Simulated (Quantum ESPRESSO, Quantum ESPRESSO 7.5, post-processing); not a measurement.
## GaN/Ga(1-x)Al(x)N (110) interfaces, on the lattice of GaN: a series in the share x of Al

Wanted: a table for GaN/Ga(1-x)Al(x)N (110) interfaces, on the lattice of GaN against the share x of Al, and what can be fitted to it.

Program: Quantum ESPRESSO 7.5. Level of theory: plane-wave DFT, LDA, GBRV ultrasoft pseudopotentials. Results are calculated unless marked as measured.

Most raw output is cut from this account.

## Step 1: Set-up

Symmetry: F-43m, No. 216, cubic system. The conventional cell has a = 4.468 Å, b = 4.468 Å, c = 4.468 Å, α = 90.00°, β = 90.00°, γ = 90.00°. Nearest to Ga lie 4 N at 1.93 Å. N has 4 Ga at 1.93 Å nearest. Farther neighbours and most contacts between anions are not listed.

Coordinates:

```cif
data_structure
_symmetry_space_group_name_H-M 'F-43m'
_symmetry_Int_Tables_number 216
_cell_length_a 4.4681
_cell_length_b 4.4681
_cell_length_c 4.4681
_cell_angle_alpha 90.000
_cell_angle_beta 90.000
_cell_angle_gamma 90.000
_cell_volume 89.20
loop_
_atom_site_label
_atom_site_type_symbol
_atom_site_symmetry_multiplicity
_atom_site_Wyckoff_symbol
_atom_site_fract_x
_atom_site_fract_y
_atom_site_fract_z
_atom_site_occupancy
Ga1 Ga 4 a 0.00000 0.00000 0.00000 1
N1 N 4 c 0.25000 0.75000 0.75000 1
```

Set-up: Each bulk cell keeps the common in-plane lattice and relaxes along the normal and in its atoms; the superlattice is stacked from these relaxed cells and held, so that both halves are the crystals whose edges are computed. Edges are hung on the mean electrostatic potential over one period in the middle of each half. Fermi-Dirac smearing of 0.002 Ry; edges are taken by band count, which loses its meaning where this level closes a crystal's gap. The alloys are ordered cells with 4 sites.

## Step 2: Variable-cell relaxation of the reference

The bulk crystal is relaxed in cell and atoms; the members are built on its lattice constants.

ref.vc.in reads:

```
&control
  prefix = 'ref.vc'
  outdir = './out'
  pseudo_dir = './pseudo'
  nstep = 40
  forc_conv_thr = 0.001
  calculation = 'vc-relax'
/
&system
  ibrav = 0
  nat = 8
  ntyp = 2
  ecutwfc = 48
  ecutrho = 240
  occupations = 'smearing'
  smearing = 'fd'
  degauss = 0.002
/
&electrons
  conv_thr = 1e-09
  mixing_beta = 0.4
  electron_maxstep = 120
/
&ions
/
&cell
  press_conv_thr = 0.3
/
ATOMIC_SPECIES
  Ga  69.7230  ga_lda_v1.4.uspp.F.UPF
  N   14.0070  n_lda_v1.2.uspp.F.UPF
CELL_PARAMETERS angstrom
  4.46810000000000 0.00000000000000 0.00000000000000
  0.00000000000000 3.15942380901961 0.00000000000000
  0.00000000000000 0.00000000000000 6.31884761803923
ATOMIC_POSITIONS crystal
  Ga  0.000000000000 0.000000000000 0.000000000000
  N   0.250000000000 0.500000000000 0.000000000000
  Ga  0.500000000000 0.500000000000 0.250000000000
  N   0.750000000000 0.000000000000 0.250000000000
  Ga  0.000000000000 0.000000000000 0.500000000000
  N   0.250000000000 0.500000000000 0.500000000000
  Ga  0.500000000000 0.500000000000 0.750000000000
  N   0.750000000000 0.000000000000 0.750000000000
K_POINTS automatic
  6 8 4 0 0 0
```

Started as:

```sh
$ OMP_NUM_THREADS=1 mpirun -n 4 pw.x -nk 4 -in ref.vc.in > ref.vc.out
```

It took 4.1 min on 4 MPI ranks of Arm Neoverse V1, shared host; peak memory 0.57 GiB; 16 min of CPU time.

The steps of the relaxation:

```tsv
step	energy less that of the first step (eV)	largest force (eV/Å)	volume (Å³)
1	0.0000	0.0002	89.20
2	-0.0024	0.0003	88.59
3	-0.0024	0.0001	88.62
4	-0.0001	0.0001	88.62
```

```tsv
cell as run	before	after	change
a (Å)	4.468	4.458	-0.2 %
b (Å)	3.159	3.153	-0.2 %
c (Å)	6.319	6.305	-0.2 %
volume (Å³/atom)	11.15	11.08	-0.7 %
```

The relaxed structure:

```cif
data_structure
_symmetry_space_group_name_H-M 'P 1'
_symmetry_Int_Tables_number 1
_cell_length_a 4.4583
_cell_length_b 3.1526
_cell_length_c 6.3051
_cell_angle_alpha 90.000
_cell_angle_beta 90.000
_cell_angle_gamma 90.000
_cell_volume 88.62
loop_
_atom_site_label
_atom_site_type_symbol
_atom_site_fract_x
_atom_site_fract_y
_atom_site_fract_z
_atom_site_occupancy
Ga1 Ga 0.00000 0.00000 0.00000 1
N2 N 0.25000 0.50000 0.00000 1
Ga3 Ga 0.50000 0.50000 0.25000 1
N4 N 0.75000 0.00000 0.25000 1
Ga5 Ga 0.00000 0.00000 0.50000 1
N6 N 0.25000 0.50000 0.50000 1
Ga7 Ga 0.50000 0.50000 0.75000 1
N8 N 0.75000 0.00000 0.75000 1
```

 The last row is no step: it is a fresh SCF in the final cell with a new plane-wave basis, +2 meV from the row before.

Numbers from this step:

| Property | Result |
| --- | --- |
| free energy | -23685.6594 eV |
| Fermi energy | 11.77 eV |

## Step 3: SCF with pw.x of the reference

A bulk run at that cell gives the reference energy and levels.

ref.bulk.in reads:

```
&control
  prefix = 'ref.bulk'
  outdir = './out'
  pseudo_dir = './pseudo'
  calculation = 'scf'
  tprnfor = .true.
/
&system
  ibrav = 0
  nat = 8
  ntyp = 2
  ecutwfc = 40
  ecutrho = 200
  occupations = 'smearing'
  smearing = 'fd'
  degauss = 0.002
  nbnd = 52
/
&electrons
  conv_thr = 1e-09
  mixing_beta = 0.4
  electron_maxstep = 120
/
ATOMIC_SPECIES
  Ga  69.7230  ga_lda_v1.4.uspp.F.UPF
  N   14.0070  n_lda_v1.2.uspp.F.UPF
CELL_PARAMETERS angstrom
  4.45829023100000 0.00000000000000 0.00000000000000
  0.00000000000000 3.15256856000000 0.00000000000000
  0.00000000000000 0.00000000000000 6.30513821000000
ATOMIC_POSITIONS crystal
  Ga  -0.000000535100 0.000000000000 0.000000000000
  N   0.249999839400 0.500000000000 0.000000000000
  Ga  0.500000284900 0.500000000000 0.249999742400
  N   0.750000277100 0.000000000000 0.250000022500
  Ga  -0.000000272200 0.000000000000 0.500000000000
  N   0.249999843900 0.500000000000 0.500000000000
  Ga  0.500000284900 0.500000000000 0.750000257600
  N   0.750000277100 0.000000000000 0.749999977500
K_POINTS automatic
  6 8 4 0 0 0
```

Started as:

```sh
$ OMP_NUM_THREADS=1 mpirun -n 4 pw.x -nk 4 -in ref.bulk.in > ref.bulk.out
```

Elapsed: 48 s, on 4 MPI ranks; peak memory 0.44 GiB; 3.2 min of CPU time.

Numbers from this step:

```
free energy                          : -23685.5214 eV
Fermi energy                         : 11.82 eV
valence top, on the run's zero       : 11.01 eV
conduction bottom, on the run's zero : 12.96 eV
gap by band count                    : 1.950 eV
```

## Step 4: Potential by pp.x of the reference

plot_num = 11 writes the bare and Hartree potential, from which vacuum levels or, in a crystal, the mean potential are read.

ref.bulk.pot.in reads:

```
&inputpp
  prefix = 'ref.bulk'
  outdir = './out'
  filplot = 'ref.bulk.pot.dat'
  plot_num = 11
/
```

Started as:

```sh
$ OMP_NUM_THREADS=1 mpirun -n 4 pp.x -in ref.bulk.pot.in > ref.bulk.pot.out
```

Wall time 0.79 s (4 MPI ranks); peak memory 0.09 GiB.

Electrostatic potential energy of an electron; zero at the highest filled level of the SCF mesh. Potential energy, planar mean against z:

```tsv
z (Å)	potential energy, planar mean (eV)
0.00	-11.2
0.35	-6.73
0.58	-2.70
0.93	-2.05
1.17	-5.58
1.52	-11.0
1.75	-9.86
2.10	-3.52
2.34	-1.35
2.69	-4.49
2.92	-8.94
3.27	-10.6
3.50	-6.73
3.85	-1.59
4.09	-2.05
4.44	-7.88
4.67	-11.0
5.02	-7.88
5.25	-3.52
5.60	-1.59
5.84	-4.49
6.19	-10.6
```

## Step 5: Variable-cell relaxation, 0.25

What the set-up leaves free in this member is relaxed.

System of this step: Ga(1-x)Al(x)N, x = 1/4, ordered (110) cell. Symmetry: Pmm2, No. 25, orthorhombic system. Conventional cell: a = 3.153 Å, b = 6.305 Å, c = 4.458 Å, α = 90.00°, β = 90.00°, γ = 90.00°. Al has 4 N at 1.93 Å nearest. N has 2 Al at 1.93 Å and 2 Ga at 1.93 Å nearest. Nearest to Ga lie 4 N at 1.93 Å. N has 3 Ga at 1.93 Å and 1 Al at 1.93 Å nearest. Nearest to N lie 4 Ga at 1.93 Å. Farther neighbours and most contacts between anions are not listed.

m0.relax.in reads:

```
&control
  prefix = 'm0.relax'
  outdir = './out'
  pseudo_dir = './pseudo'
  nstep = 70
  forc_conv_thr = 0.0004
  calculation = 'vc-relax'
/
&system
  ibrav = 0
  nat = 8
  ntyp = 3
  ecutwfc = 48
  ecutrho = 240
  occupations = 'smearing'
  smearing = 'fd'
  degauss = 0.002
/
&electrons
  conv_thr = 1e-09
  mixing_beta = 0.4
  electron_maxstep = 120
/
&ions
/
&cell
  cell_dofree = 'z'
  press_conv_thr = 0.4
/
ATOMIC_SPECIES
  Al  26.9815  al_lda_v1.uspp.F.UPF
  N   14.0070  n_lda_v1.2.uspp.F.UPF
  Ga  69.7230  ga_lda_v1.4.uspp.F.UPF
CELL_PARAMETERS angstrom
  4.45829023100000 0.00000000000000 0.00000000000000
  0.00000000000000 3.15256856000000 0.00000000000000
  0.00000000000000 0.00000000000000 6.30513821000000
ATOMIC_POSITIONS crystal
  Al  0.000000000000 0.000000000000 0.000000000000
  N   0.250000000000 0.500000000000 0.000000000000
  Ga  0.500000000000 0.500000000000 0.250000000000
  N   0.750000000000 0.000000000000 0.250000000000
  Ga  0.000000000000 0.000000000000 0.500000000000
  N   0.250000000000 0.500000000000 0.500000000000
  Ga  0.500000000000 0.500000000000 0.750000000000
  N   0.750000000000 0.000000000000 0.750000000000
K_POINTS automatic
  3 4 2 0 0 0
```

Started as:

```sh
$ OMP_NUM_THREADS=1 mpirun -n 4 pw.x -nk 2 -in m0.relax.in > m0.relax.out
```

Wall time 1.7 min (4 MPI ranks); peak memory 0.39 GiB; 6.8 min of CPU time.

The steps of the relaxation:

```tsv
step	energy less that of the first step (eV)	largest force (eV/Å)	volume (Å³)
1	0.0000	1.0525	88.62
2	-0.0481	0.6536	88.12
3	-0.0697	0.1963	87.82
4	-0.0729	0.1135	87.78
5	-0.0737	0.0575	87.80
6	-0.0739	0.0251	87.81
7	-0.0739	0.0150	87.82
8	-0.0739	0.0089	87.82
9	-0.0713	0.0090	87.82
```

```tsv
cell as run	before	after	change
a (Å)	4.458	4.458	+0.0 %
b (Å)	3.153	3.153	+0.0 %
c (Å)	6.305	6.248	-0.9 %
volume (Å³/atom)	11.08	10.98	-0.9 %
```

The atoms that moved most (Å, as changes of fractional coordinates times the final cell):

```tsv
atom	dx	dy	dz	length
N2	-0.058	0.000	0.000	0.058
N4	0.019	0.000	-0.035	0.040
N8	0.019	0.000	0.035	0.040
Ga7	0.003	0.000	0.016	0.016
Ga3	0.003	0.000	-0.016	0.016
N6	0.008	0.000	0.000	0.008
Al1	0.005	0.000	0.000	0.005
```

Final coordinates:

```cif
data_structure
_symmetry_space_group_name_H-M 'P 1'
_symmetry_Int_Tables_number 1
_cell_length_a 4.4583
_cell_length_b 3.1526
_cell_length_c 6.2481
_cell_angle_alpha 90.000
_cell_angle_beta 90.000
_cell_angle_gamma 90.000
_cell_volume 87.82
loop_
_atom_site_label
_atom_site_type_symbol
_atom_site_fract_x
_atom_site_fract_y
_atom_site_fract_z
_atom_site_occupancy
Al1 Al 0.00123 0.00000 0.00000 1
N2 N 0.23700 0.50000 0.00000 1
Ga3 Ga 0.50071 0.50000 0.24748 1
N4 N 0.75424 0.00000 0.24440 1
Ga5 Ga 0.00008 0.00000 0.50000 1
N6 N 0.25178 0.50000 0.50000 1
Ga7 Ga 0.50071 0.50000 0.75252 1
N8 N 0.75424 0.00000 0.75560 1
```

 The last row is no step: it is a fresh SCF in the final cell with a new plane-wave basis, +3 meV from the row before.

Read from the output:

```
free energy  : -18131.7723 eV
Fermi energy : 10.98 eV
```

## Step 6: Ground state, 0.25

m0.bulk.in reads:

```
&control
  prefix = 'm0.bulk'
  outdir = './out'
  pseudo_dir = './pseudo'
  calculation = 'scf'
  tprnfor = .true.
/
&system
  ibrav = 0
  nat = 8
  ntyp = 3
  ecutwfc = 40
  ecutrho = 200
  occupations = 'smearing'
  smearing = 'fd'
  degauss = 0.002
  nbnd = 44
/
&electrons
  conv_thr = 1e-09
  mixing_beta = 0.4
  electron_maxstep = 120
/
ATOMIC_SPECIES
  Al  26.9815  al_lda_v1.uspp.F.UPF
  N   14.0070  n_lda_v1.2.uspp.F.UPF
  Ga  69.7230  ga_lda_v1.4.uspp.F.UPF
CELL_PARAMETERS angstrom
  4.45829023100000 0.00000000000000 0.00000000000000
  0.00000000000000 3.15256856000000 0.00000000000000
  0.00000000000000 0.00000000000000 6.24806705600000
ATOMIC_POSITIONS crystal
  Al  0.001227506200 0.000000000000 0.000000000000
  N   0.237003039000 0.500000000000 0.000000000000
  Ga  0.500710715000 0.500000000000 0.247483707800
  N   0.754242371200 0.000000000000 0.244402655200
  Ga  0.000081460700 0.000000000000 0.500000000000
  N   0.251781821600 0.500000000000 0.500000000000
  Ga  0.500710715000 0.500000000000 0.752516292200
  N   0.754242371200 0.000000000000 0.755597344800
K_POINTS automatic
  6 8 4 0 0 0
```

Started as:

```sh
$ OMP_NUM_THREADS=1 mpirun -n 4 pw.x -nk 4 -in m0.bulk.in > m0.bulk.out
```

Elapsed: 39 s, on 4 MPI ranks; peak memory 0.43 GiB.

Numbers from this step:

* free energy: -18131.7476 eV
* Fermi energy: 11.29 eV
* valence top, on the run's zero: 9.923 eV
* conduction bottom, on the run's zero: 12.29 eV
* gap by band count: 2.371 eV

## Step 7: Potential by pp.x, 0.25

m0.bulk.pot.in reads:

```
&inputpp
  prefix = 'm0.bulk'
  outdir = './out'
  filplot = 'm0.bulk.pot.dat'
  plot_num = 11
/
```

Started as:

```sh
$ OMP_NUM_THREADS=1 mpirun -n 4 pp.x -in m0.bulk.pot.in > m0.bulk.pot.out
```

It took 0.85 s on 4 MPI ranks; peak memory 0.09 GiB; 3.1 s of CPU time.

Electrostatic potential energy of an electron; zero at the highest filled level of the SCF mesh. Potential energy, planar mean against z:

```tsv
z (Å)	potential energy, planar mean (eV)
0.00	-10.3
0.23	-8.07
0.46	-3.85
0.58	-2.31
0.81	-1.52
1.04	-3.97
1.27	-8.35
1.50	-11.0
1.74	-9.31
1.85	-7.24
2.08	-3.07
2.31	-1.13
2.55	-2.59
2.78	-6.64
3.01	-10.4
3.12	-11.0
3.36	-8.83
3.59	-4.40
3.82	-1.44
4.05	-1.72
4.28	-5.00
4.40	-7.24
4.63	-10.7
4.86	-10.1
5.09	-6.11
5.32	-2.38
5.55	-1.50
5.67	-2.31
5.90	-5.92
6.13	-9.69
```

## Step 8: Ground state, 0.25

The self-consistent run of this member.

System of this step: GaN/Ga(1-x)Al(x)N (110) superlattice, x = 1/4. The cell holds 32 atoms: 14 Ga, 16 N and 2 Al. Its edges and angles: a = 4.458 Å, b = 3.153 Å, c = 25.106 Å, α = 90.0°, β = 90.0°, γ = 90.0°. The structure's axis is c.

m0.scf.in reads:

```
&control
  prefix = 'm0.scf'
  outdir = './out'
  pseudo_dir = './pseudo'
  calculation = 'scf'
  tprnfor = .true.
/
&system
  ibrav = 0
  nat = 32
  ntyp = 3
  ecutwfc = 40
  ecutrho = 200
  occupations = 'smearing'
  smearing = 'fd'
  degauss = 0.002
/
&electrons
  conv_thr = 1e-08
  mixing_beta = 0.4
  electron_maxstep = 160
  mixing_mode = 'TF'
  mixing_ndim = 12
/
ATOMIC_SPECIES
  Ga  69.7230  ga_lda_v1.4.uspp.F.UPF
  N   14.0070  n_lda_v1.2.uspp.F.UPF
  Al  26.9815  al_lda_v1.uspp.F.UPF
CELL_PARAMETERS angstrom
  4.45829023100000 0.00000000000000 0.00000000000000
  0.00000000000000 3.15256856000000 0.00000000000000
  0.00000000000000 0.00000000000000 25.10641053200000
ATOMIC_POSITIONS crystal
  Ga  -0.000000535100 0.000000000000 0.000000000000
  N   0.249999839400 0.500000000000 0.000000000000
  Ga  0.500000284900 0.500000000000 0.062784081631
  N   0.750000277100 0.000000000000 0.062784151974
  Ga  -0.000000272200 0.000000000000 0.125568292647
  N   0.249999843900 0.500000000000 0.125568292647
  Ga  0.500000284900 0.500000000000 0.188352503663
  N   0.750000277100 0.000000000000 0.188352433320
[... 20 atom lines left out ...]
  Ga  0.000081460700 0.000000000000 0.875568292647
  N   0.251781821600 0.500000000000 0.875568292647
  Ga  0.500710715000 0.500000000000 0.938410359393
  N   0.754242371200 0.000000000000 0.939177120664
K_POINTS automatic
  4 6 1 0 0 0
```

Started as:

```sh
$ OMP_NUM_THREADS=1 mpirun -n 4 pw.x -nk 2 -in m0.scf.in > m0.scf.out
```

Wall time 14 min (4 MPI ranks); peak memory 1.4 GiB.

Numbers from this step:

| Item | Value |
| --- | --- |
| free energy | -83634.4810 eV |
| Fermi energy | 11.45 eV |

## Step 9: Potential by pp.x, 0.25

m0.pot.in reads:

```
&inputpp
  prefix = 'm0.scf'
  outdir = './out'
  filplot = 'm0.pot.dat'
  plot_num = 11
/
```

Started as:

```sh
$ OMP_NUM_THREADS=1 mpirun -n 4 pp.x -in m0.pot.in > m0.pot.out
```

Run time: 1.1 s. Hardware: 4 MPI ranks; peak memory 0.13 GiB.

The potential energy, planar mean oscillates, so the rows of the table below give means over windows of 1.51 Å about each position, cut where the curve ends. Its first 14 maxima inside the range that stand out by 2 % of the span (Å: eV): 0.8: -2.21, 2.3: -2.23, 4.0: -2.17, 5.5: -2.27, 7.1: -2.17, 8.7: -2.25, 10.2: -2.18, 11.9: -2.16, 13.4: -2.50, 15.0: -2.32, 16.5: -2.24, 18.1: -2.53, 19.6: -2.55, 21.2: -2.27. Its first 14 minima: 1.6: -11.9, 3.1: -12.0, 4.8: -11.9, 6.3: -12.0, 7.9: -12.0, 9.4: -11.9, 11.0: -12.0, 12.6: -11.2, 14.2: -12.1, 15.7: -12.0, 17.3: -12.1, 18.8: -11.4, 20.3: -12.0, 22.0: -12.1.

Electrostatic potential energy of an electron; zero at the Fermi level. Potential energy, planar mean against z; means over each step:

```tsv
z (Å)	potential energy, planar mean (eV)
0.76	-6.71
2.27	-6.71
3.78	-6.74
5.29	-6.78
6.80	-6.84
8.31	-6.89
9.82	-6.95
11.33	-6.99
12.84	-6.68
14.35	-7.17
15.86	-7.19
17.37	-7.28
18.88	-6.71
20.39	-7.27
21.90	-7.20
23.41	-7.18
24.92	-5.66
```

## Step 10: The line-up

Bulk edges are hung on the mean potential of each side.

Numbers from this step:

```
mean potential in the stack, first crystal                       : 4.541 eV
valence top over the bulk's mean potential, first crystal        : 6.064 eV
conduction bottom over the bulk's mean potential, first crystal  : 8.014 eV
slope of the running mean in the stack, first crystal            : 4.32e-5 eV/Å
period along the stack, first crystal                            : 6.305 Å
mean potential in the stack, second crystal                      : 4.489 eV
valence top over the bulk's mean potential, second crystal       : 5.849 eV
conduction bottom over the bulk's mean potential, second crystal : 8.220 eV
slope of the running mean in the stack, second crystal           : -3.41e-4 eV/Å
period along the stack, second crystal                           : 6.248 Å
```

## Step 11: Variable-cell relaxation, 0.5

System of this step: Ga(1-x)Al(x)N, x = 2/4, ordered (110) cell. It takes space group P-4m2 (No. 115, tetragonal). The conventional cell has a = 3.153 Å, b = 3.153 Å, c = 4.458 Å, α = 90.00°, β = 90.00°, γ = 90.00°. Al has 4 N at 1.93 Å nearest. Nearest to N lie 2 Al at 1.93 Å and 2 Ga at 1.93 Å. Ga has 4 N at 1.93 Å nearest. N has 2 Ga at 1.93 Å and 2 Al at 1.93 Å nearest. Farther neighbours and most contacts between anions are not listed.

m1.relax.in reads:

```
&control
  prefix = 'm1.relax'
  outdir = './out'
  pseudo_dir = './pseudo'
  nstep = 70
  forc_conv_thr = 0.0004
  calculation = 'vc-relax'
/
&system
  ibrav = 0
  nat = 8
  ntyp = 3
  ecutwfc = 48
  ecutrho = 240
  occupations = 'smearing'
  smearing = 'fd'
  degauss = 0.002
/
&electrons
  conv_thr = 1e-09
  mixing_beta = 0.4
  electron_maxstep = 120
/
&ions
/
&cell
  cell_dofree = 'z'
  press_conv_thr = 0.4
/
ATOMIC_SPECIES
  Al  26.9815  al_lda_v1.uspp.F.UPF
  N   14.0070  n_lda_v1.2.uspp.F.UPF
  Ga  69.7230  ga_lda_v1.4.uspp.F.UPF
CELL_PARAMETERS angstrom
  4.45829023100000 0.00000000000000 0.00000000000000
  0.00000000000000 3.15256856000000 0.00000000000000
  0.00000000000000 0.00000000000000 6.30513821000000
ATOMIC_POSITIONS crystal
  Al  0.000000000000 0.000000000000 0.000000000000
  N   0.250000000000 0.500000000000 0.000000000000
  Ga  0.500000000000 0.500000000000 0.250000000000
  N   0.750000000000 0.000000000000 0.250000000000
  Al  0.000000000000 0.000000000000 0.500000000000
  N   0.250000000000 0.500000000000 0.500000000000
  Ga  0.500000000000 0.500000000000 0.750000000000
  N   0.750000000000 0.000000000000 0.750000000000
K_POINTS automatic
  3 4 2 0 0 0
```

Started as:

```sh
$ OMP_NUM_THREADS=1 mpirun -n 4 pw.x -nk 2 -in m1.relax.in > m1.relax.out
```

Wall time 61 s (4 MPI ranks); peak memory 0.38 GiB.

The steps of the relaxation:

```tsv
step	energy less that of the first step (eV)	largest force (eV/Å)	volume (Å³)
1	0.0000	1.0518	88.62
2	-0.0970	0.6426	87.62
3	-0.1273	0.0748	86.96
4	-0.1280	0.0240	87.06
5	-0.1281	0.0078	87.07
6	-0.1281	0.0027	87.06
7	-0.1247	0.0029	87.06
```

```tsv
cell as run	before	after	change
a (Å)	4.458	4.458	+0.0 %
b (Å)	3.153	3.153	+0.0 %
c (Å)	6.305	6.194	-1.8 %
volume (Å³/atom)	11.08	10.88	-1.8 %
```

The atoms that moved most (Å, as changes of fractional coordinates times the final cell):

```tsv
atom	dx	dy	dz	length
N2	-0.050	0.000	0.000	0.050
N6	-0.050	0.000	0.000	0.050
N8	0.039	0.000	0.000	0.039
N4	0.039	0.000	0.000	0.039
Ga7	0.006	0.000	0.000	0.006
Ga3	0.006	0.000	0.000	0.006
```

 The last row is no step: it is a fresh SCF in the final cell with a new plane-wave basis, +3 meV from the row before.

Read from the output:

- free energy: -12577.9647 eV
- Fermi energy: 9.774 eV

## Step 12: SCF with pw.x, 0.5

m1.bulk.in reads:

```
&control
  prefix = 'm1.bulk'
  outdir = './out'
  pseudo_dir = './pseudo'
  calculation = 'scf'
  tprnfor = .true.
/
&system
  ibrav = 0
  nat = 8
  ntyp = 3
  ecutwfc = 40
  ecutrho = 200
  occupations = 'smearing'
  smearing = 'fd'
  degauss = 0.002
  nbnd = 36
/
&electrons
  conv_thr = 1e-09
  mixing_beta = 0.4
  electron_maxstep = 120
/
ATOMIC_SPECIES
  Al  26.9815  al_lda_v1.uspp.F.UPF
  N   14.0070  n_lda_v1.2.uspp.F.UPF
  Ga  69.7230  ga_lda_v1.4.uspp.F.UPF
CELL_PARAMETERS angstrom
  4.45829023100000 0.00000000000000 0.00000000000000
  0.00000000000000 3.15256856000000 0.00000000000000
  0.00000000000000 0.00000000000000 6.19426156900000
ATOMIC_POSITIONS crystal
  Al  0.001120620900 0.000000000000 0.000000000000
  N   0.238801626700 0.500000000000 0.000000000000
  Ga  0.501349015800 0.500000000000 0.249999984100
  N   0.758728690600 0.000000000000 0.249999995200
  Al  0.001120652100 0.000000000000 0.500000000000
  N   0.238801687300 0.500000000000 0.500000000000
  Ga  0.501349015800 0.500000000000 0.750000015900
  N   0.758728690600 0.000000000000 0.750000004800
K_POINTS automatic
  6 8 4 0 0 0
```

Started as:

```sh
$ OMP_NUM_THREADS=1 mpirun -n 4 pw.x -nk 4 -in m1.bulk.in > m1.bulk.out
```

It took 29 s on 4 MPI ranks; peak memory 0.4 GiB.

This step gave:

- free energy: -12577.9623 eV
- Fermi energy: 10.19 eV
- valence top, on the run's zero: 8.829 eV
- conduction bottom, on the run's zero: 11.61 eV
- gap by band count: 2.778 eV

(Part 1 of 2 ends here.)

[Logs are printed without paths, hosts, clocks, repeated set-up lines and the standing remarks that a program may print on its own settings, such as how far it seeks lower states.]

[Hosts, paths, dates, database ids (printed as entryN), source tags and the programs' standing remarks are cut or masked in the printed files.]

[Maps of the electrostatic potential energy from the unnamed code leave out the sawtooth potential of an applied field or a dipole correction, so their vacuum need not be flat; planar profiles and work functions include it.]
